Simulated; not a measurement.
# Changing one interface of Ag/SiC/Ag, part 6 of 7

The clean Ag/SiC/Ag junction against two with a changed interface. Both electrodes are Ag fcc(111); the barrier is SiC wurtzite(0001) (whole bilayers). In the first transport cell, after relaxation, the nearest pair of electrode and barrier is Ag–C at 2.20 Å, along the normal, at the lower face and Ag–Si at 2.84 Å, at a slant, at the upper one. Added layers are forced onto the same net, whatever their own spacing. All share a net of side 2.934 Å, which strains the lower electrode by +0.0 % and the barrier by -5.1 %, against typed lattice constants near PBE's. The first steps treat the bulk electrodes alone.

PBE DFT, plane waves, PAW files (the session's first sound run).

So far, transmission at the Fermi level (a spin, zone mean): step 4 (T(E) of the junction, inserted clean, atomic planes in the barrier 8) 0.0291; step 5 (conductance, inserted clean, atomic planes in the barrier 8) 0.0332.

## (8) Conductance, inserted 1 monolayer of Cr at the left face, gap between the electrodes 14.94 Å

Level of this step: PBE DFT, plane waves, PAW files; ballistic transmission by layer matching between semi-infinite leads.

The conductance of the changed junction, on the mesh and energies of the first conductance run.

Input file input.yaml:

```yaml
crystal:
  lattice:
    - [2.934, 0.0, 0.0]
    - [-1.467, 2.5409185347, 0.0]
    - [0.0, 0.0, 62.4863683682]
  atoms:
    - { symbol: Ag, position: [0.66666667, 0.33333333, 0.1120244332] }
    - { symbol: Ag, position: [0.0, 0.0, 0.1503152137] }
    - { symbol: Ag, position: [0.33333333, 0.66666667, 0.1886059942] }
    - { symbol: Ag, position: [0.66666667, 0.33333333, 0.2268967747] }
    - { symbol: Ag, position: [0.0, 0.0, 0.2651875552] }
    - { symbol: Ag, position: [0.33333333, 0.66666667, 0.3034783357] }
    - { symbol: Ag, position: [0.66666667, 0.33333333, 0.3417691162] }
    - { symbol: Ag, position: [0.0, 0.0, 0.380100762] }
    - { symbol: Cr, position: [0.33333333, 0.66666667, 0.4167357891], spin: 3.0 }
    - { symbol: C, position: [0.33333333, 0.66666667, 0.4481324123] }
    - { symbol: Si, position: [0.66666667, 0.33333333, 0.4586388036] }
    - { symbol: C, position: [0.66666667, 0.33333333, 0.4891462274] }
    - { symbol: Si, position: [0.33333333, 0.66666667, 0.4998438948] }
    - { symbol: C, position: [0.33333333, 0.66666667, 0.5302129283] }
    - { symbol: Si, position: [0.66666667, 0.33333333, 0.5409358248] }
    - { symbol: C, position: [0.66666667, 0.33333333, 0.5713771722] }
    - { symbol: Si, position: [0.33333333, 0.66666667, 0.5826871274] }
    - { symbol: Ag, position: [0.66666667, 0.33333333, 0.6191370942] }
    - { symbol: Ag, position: [0.0, 0.0, 0.6582308838] }
    - { symbol: Ag, position: [0.33333333, 0.66666667, 0.6965216643] }
    - { symbol: Ag, position: [0.66666667, 0.33333333, 0.7348124448] }
    - { symbol: Ag, position: [0.0, 0.0, 0.7731032253] }
    - { symbol: Ag, position: [0.33333333, 0.66666667, 0.8113940058] }
    - { symbol: Ag, position: [0.66666667, 0.33333333, 0.8496847863] }
    - { symbol: Ag, position: [0.0, 0.0, 0.8879755668] }
magnetization:
  spin_polarized: true
kpoints:
  mp_grid: { grid: [12, 12, 1] }
scf:
  occupations: { method: fermi_dirac, width: 0.1 }
  max_iter: 150
hamiltonian:
  xc: pbe
output:
  transmission:
    kmesh: [36, 36]
    e_range: [-0.26, 0.27]
    de: 0.0375
    leads: [[3, 4], [21, 22]]
```

On the command line:

```console
dft run input.yaml --threads 4 --pin off --max-ram 12288MiB --backend cpu --events-out ev --progress --plain --runs-dir out
```

Numbers of over 12 decimals in the logs are rounded to 6 here.

Log:

```text
[...]
Crystal: 25 atoms, lattice volume = 465.839 Å³
Basis set: ecut = 420 eV, 9005 PW (Γ)
Bands: 212, of which v1, the nominal top of the filled ones, is band 175 counted from 1 (174 counted from 0)
Symmetry: 6 space group operations
[...]
k-points: 19 of 144 (time reversal used)
[...]
Starting moments: Σ|m| = 3 μB on 1 of 25 sites
[...]
SCF iter   1: F=—  HF=-128388.893801 eV  |F-HF|=—  |Δ(HF+E_count)|=         —  Δρ=5.64e-2 (↑5.64e-2 ↓4.83e-2)  dr2=5.34e2  dr2_m=1.49e0  M=1.401 μB ∫|m|=1.581 μB  β_m=0.30  ethr=3.10e-3  ⟨swp⟩=6.3  Hψ=32521  notcnv=0  defer=145
[...]
SCF iter  15: F=-128370.969314 eV  HF=-128370.969314 eV  |F-HF|=2.33e-8  |Δ(HF+E_count)|=   6.91e-9  Δρ=6.15e-7 (↑6.15e-7 ↓4.06e-7)  dr2=2.43e-8  dr2_m=3.19e-10  M=2.790 μB ∫|m|=3.069 μB  ethr=2.86e-11  ⟨swp⟩=11.2  Hψ=34676  notcnv=0
SCF 1 converged in 15 iterations: F = -128370.969314 eV  dr2 = 2.43e-8
[...]
transmission: 1122 of 11176 steps passed
transmission: 2238 of 11176 steps passed
[...]
transmission: 11176 of 11176 steps passed
SCF converged after 15 iterations
Magnetization: 2.7903 μB (176.3951 up, 173.6049 down)
Absolute magnetization: 3.0718 μB (∫|ρ↑−ρ↓|, with the PAW one-centre terms)
[...]
Per-site moments (μB) at R_I (Å): [(-0.00135516, 1.209282), (-0.00110955, 1.209282), (-0.00144486, 1.209282), (8.10878478417545e-5, 1.209282), (-0.00280579, 1.209282), (0.00171098, 1.209282), (0.00233603, 1.209282), (0.019946, 1.174709), (2.100981, 0.809268), (-0.067179, 0.749395), (0.010622, 0.749395), (0.00134777, 0.751191), (-0.000151996, 0.751191), (0.000741658, 0.751429), (6.574168592806182e-5, 0.751429), (-9.80 [...]
Free energy (F): -128370.969314 eV
[...]
Internal energy: -128370.705949 eV  (E = F + TS)
E sigma→0 (E₀):  -128370.837631 eV
Entropy (-TS):   -0.263365 eV (-10.535 meV/atom)
Fermi energy:    11.507047 eV
[...]
--- Band table (eV; the first three rows and the last of 38) ---
  k-point 0 ↑: bands = [... 171 lower, 10.1813, 10.1813, 10.3326, 10.3326, 10.4170, 10.4170, 10.6885, 10.7115, ... 33 higher]
  k-point 1 ↑: bands = [... 171 lower, 9.9986, 10.0770, 10.1546, 10.1862, 10.3309, 10.4138, 10.5053, 10.5623, ... 33 higher]
  k-point 2 ↑: bands = [... 171 lower, 9.5234, 9.7665, 9.8522, 10.0432, 10.1833, 10.2559, 10.6466, 10.7553, ... 33 higher]
  k-point 18 ↓: bands = [... 171 lower, 14.5196, 14.5697, 14.6150, 14.6165, 14.6528, 14.6758, 14.6840, 14.7685, ... 33 higher]
--- Transmission ---
  basis      : 61 plane waves across, 44 finite elements along
  points     : 127, standing for a mesh of 36 x 36
[...]
filled         : 40.7 meV under the level at which it is neutral
    channels       : 8.078704e-1 up, 8.078704e-1 down
[...]
slowest decay  : 0.0298 /Å at (0.0556, 0.0000)
[...]
filled         : 69.9 meV under the level at which it is neutral
    channels       : 8.032407e-1 up, 8.032407e-1 down
[...]
slowest decay  : 0.0389 /Å at (0.0278, 0.0278)
  junction   : crystal 0 to crystal 1, 16.07 to 46.41 Å
    transmission   : 1.070819e-2 up, 8.843660e-3 down
[...]
resistance     : 9.0289e-2 Ω µm² beyond half of each lead's own
```

It took 8.4 min on 4 threads of Arm Neoverse V1, shared host; peak memory 3.8 GiB.

Numbers from this step:

```yaml
transmission_at_the_fermi_level_spin_up: 0.01071
transmission_at_the_fermi_level_spin_down: 0.008844
ballistic_conductance_of_the_upper_lead: 8.31e14 S/m²
junction_conductance: 1.09e13 S/m²
error_estimates_by_source_in_the_log_s_order: 0.3, 0, 7.1, 33, 17 %
resistance_area_product_beyond_the_leads: 0.09029 Ω um²
```

Each spin. Table of transmission, zone mean by energy, zero at the Fermi level:

```tsv
energy (eV)	transmission, up	transmission, down
-0.260	0.0291	0.0121
-0.223	0.0285	0.0116
-0.185	0.0326	0.0112
-0.147	0.0201	0.0107
-0.110	0.0160	0.0103
-0.072	0.0138	0.00975
-0.035	0.0122	0.00926
0.003	0.0107	0.00884
0.040	0.0103	0.00854
0.077	0.00850	0.00821
0.115	0.00766	0.00784
0.152	0.00574	0.00718
0.190	0.00596	0.00689
0.228	0.00432	0.00659
0.265	0.00488	0.00615
```

Each spin. Table of open channels, zone mean by energy, zero at the Fermi level:

```tsv
energy (eV)	lower lead, up	upper lead, up	lower lead, down	upper lead, down
-0.260	0.789	0.790	0.789	0.790
-0.223	0.789	0.789	0.789	0.789
-0.185	0.785	0.789	0.785	0.789
-0.147	0.785	0.785	0.785	0.785
-0.110	0.785	0.785	0.785	0.785
-0.072	0.785	0.785	0.785	0.785
-0.035	0.794	0.785	0.794	0.785
0.003	0.808	0.803	0.808	0.803
0.040	0.826	0.808	0.826	0.808
0.077	0.836	0.826	0.836	0.826
0.115	0.845	0.845	0.845	0.845
0.152	0.836	0.845	0.836	0.845
0.190	0.836	0.836	0.836	0.836
0.228	0.836	0.836	0.836	0.836
0.265	0.831	0.836	0.831	0.836
```

Transmission over k1 and k2. At 0.0025 eV from the Fermi level, spin up.

Ten even steps from '_' (0.000) to '@' (0.120), each cell a mean:
```
..____--..______________________--..____..______________________________
..--..::++______________________..==::::--..____________________________
____..--::..________________________::--..______________________________
________________________________________________________________________
______________________..______..________________________________________
__________________________....__________________________________________
________________..________________________..____________________________
__________________::______..--++++--..______::__________________________
__________________::____..++%%@@@@@@%%##==..__..________________________
..--....________________..**@@%%......**@@##::__________________----....
______----..______________--%%@@________--@@**..______________..++..____
......::==..________________--%%@@--______%%@@++..______________..==::::
..____::______________..______--##%%##****@@@@**::____....____________..
__________________________..::____::==##%%%%**--..____--________________
______________________________..________..::..__________________________
________________________________________________________________________
__________________________________________......__..____________________
________________________________________________________________________
__________________________________....________________________....______
________________________________--==----______________________..++==::::
..______________________________::____::::______________________::::__..
__....__________________________..______::..______________________::..__
```
Columns: k1 (b1) from -0.5 to 0.472; rows upwards: k2 (b2) from -0.5 to 0.472.

Transmission over k1 and k2. At 0.0025 eV from the Fermi level, spin dn.

Ten even steps from '_' (0.0000) to '@' (0.0554), each cell a mean:
```
__________....::..______::....__________________________________________
______________....________....__________________________________________
__..____________________________________________________________________
::::..________________........______________....::______________________
__......__________....::::::::::..____________......____________________
________________....::----======--::::....______________________________
....________....::::----==++++++++====----::::..________....____________
..::....____..::----==++++**########**++====--::..______..::..__________
__....________..::--==++**##@@@@@@@@@@%%##**++==--::________....________
________________..::--++**%%@@@@......##@@%%**++==::..__________________
__________________..::==++##@@@@________--@@%%**==--::..________________
____________________..--==++##@@@@--______@@@@##**==--::..______________
____________________..::--==++##%%@@######@@@@%%**++==--::..________..__
__________......______..::--==++++**##%%%%%%%%##**++==----::______......
::__________..::..________..::----====++******++++==----::::..______..::
______________________________....::::--==========--::::....____________
________________________..__________....::::------::....____________..__
..____________________..::....____________....::::....____________....::
..________________________....______________________________________....
________________________________________________________________________
____________________________________________......______..::..__________
____________....______....____________________..::..______::::..________
```
Columns: k1 (b1) from -0.5 to 0.472; rows upwards: k2 (b2) from -0.5 to 0.472.

G = 1.1e13 S/m² (1/G = 0.0915 Ω µm²), 0.32 times the clean junction. The largest error estimate is 33 %, from the leads' potential steps. In the worse lead the potential repeats within 36 meV, which the program flags as too much for a lead, so G carries that doubt.

## (9) Relaxation, 17 atoms, spin none, start network

This step: PBE DFT, plane waves, PAW files.

System of this step: Ag/1 monolayer of Pt/SiC/Ag. The cell holds 17 atoms: 8 Ag, 1 Pt, 4 C and 4 Si. Cell: a = 2.934 Å, b = 2.934 Å, c = 44.543 Å, α = 90.0°, β = 90.0°, γ = 120.0°. Vacuum lies along c.

The new interface needs a relaxation of its own, since bond lengths at the faces set the dipole and the overlap. A short slab in vacuum serves: only the barrier and the layers next to it are taken over, and later cells can add or drop layers in the barrier's middle. The dipole correction removes the field that unlike faces would set up across the vacuum.

Input file input.yaml:

```yaml
crystal:
  lattice:
    - [2.934, 0.0, 0.0]
    - [-1.467, 2.5409185347, 0.0]
    - [0.0, 0.0, 44.5433688895]
  atoms:
    - { symbol: Ag, position: [0.0, 0.0, 0.1796002458] }
    - { symbol: Ag, position: [0.33333333, 0.66666667, 0.2333969282] }
    - { symbol: Ag, position: [0.66666667, 0.33333333, 0.2871936107] }
    - { symbol: Ag, position: [0.0, 0.0, 0.3409902931] }
    - { symbol: Pt, position: [0.33333333, 0.66666667, 0.3927236015] }
    - { symbol: C, position: [0.66666667, 0.33333333, 0.4231717365] }
    - { symbol: Si, position: [0.0, 0.0, 0.4376665597] }
    - { symbol: C, position: [0.0, 0.0, 0.482093782] }
    - { symbol: Si, position: [0.66666667, 0.33333333, 0.4965886052] }
    - { symbol: C, position: [0.66666667, 0.33333333, 0.5410158275] }
    - { symbol: Si, position: [0.0, 0.0, 0.5555106507] }
    - { symbol: C, position: [0.0, 0.0, 0.599937873] }
    - { symbol: Si, position: [0.66666667, 0.33333333, 0.6144326961] }
    - { symbol: Ag, position: [0.0, 0.0, 0.6590097069] }
    - { symbol: Ag, position: [0.33333333, 0.66666667, 0.7128063893] }
    - { symbol: Ag, position: [0.66666667, 0.33333333, 0.7666030718] }
    - { symbol: Ag, position: [0.0, 0.0, 0.8203997542] }
kpoints:
  mp_grid: { grid: [12, 12, 1] }
scf:
  occupations: { method: fermi_dirac, width: 0.1 }
  max_iter: 150
hamiltonian:
  xc: pbe
efield:
  axis: 3
  dipole_correction: true
relax:
  f_tol: 0.04
  max_steps: 60
output:
  forces: true
```

Log:

```text
[...]
Crystal: 17 atoms, lattice volume = 332.073 Å³
Basis set: ecut = 420 eV, 6413 PW (Γ), exchange–correlation on 40×40×600 points (8 copies of the dense FFT grid, shifted against one another)
Bands: 122, of which v1, the nominal top of the filled ones, is band 101 counted from 1 (100 counted from 0)
Symmetry: 6 space group operations
[...]
- { symbol: C, position: [0.666667, 0.333333, 0.541262] }
[...]
- { symbol: C, position: [1.6118482499154448e-17, -2.1769078960849035e-17, 0.599012] }
    - { symbol: Si, position: [0.666667, 0.333333, 0.614950] }
[...]
- { symbol: Ag, position: [0.333333, 0.666667, 0.720907] }
    - { symbol: Ag, position: [0.666667, 0.333333, 0.774234] }
[...]
[key lines of the parts left out:]
SCF converged after 6 iterations
Free energy (F): -76791.965495 eV
Fermi energy:    9.391661 eV
Dipole field:    D = -0.000768 V/Å  (p = -0.001409 e·Å, saw-weighted, corrected)
Work function:   Φ+ = 4.4455 eV   Φ− = 4.4113 eV
```

It took 2.1 min on 4 threads; peak memory 1.4 GiB.

The steps of the relaxation:

```tsv
step	energy less that of the first step (eV)	largest force component (eV/Å)
1	0.0000	5.2943
2	-1.2110	2.0821
3	-1.5012	0.8231
4	-1.5699	0.3187
5	-1.5742	0.0865
6	-1.5745	0.0651
7	-1.5746	0.0069
```

The run keeps the 6 symmetry operations that it works with, so distortions that break them were not tested.

The atoms that moved most (Å):

```tsv
atom	dx	dy	dz	length
Ag4	0.000	0.000	-0.390	0.390
Pt5	0.000	0.000	-0.387	0.387
Ag3	0.000	0.000	-0.368	0.368
Ag15	0.000	0.000	0.361	0.361
Ag2	0.000	0.000	-0.349	0.349
Ag16	0.000	0.000	0.340	0.340
Ag1	0.000	0.000	-0.329	0.329
Ag17	0.000	0.000	0.323	0.323
```

The largest force component on a free atom ends at 0.0069 eV/Å. At one or more of this run's solves the program warned of density in the dipole ramp over its bound, where dipole, forces and levels can be off.

[end of part 6 of 7]

[Logs are printed without paths, hosts, clocks, repeated set-up lines and the standing remarks that a program may print on its own settings, such as how far it seeks lower states.]

[Hosts, paths, dates, database ids (printed as entryN), source tags and the programs' standing remarks are cut or masked in the printed files.]
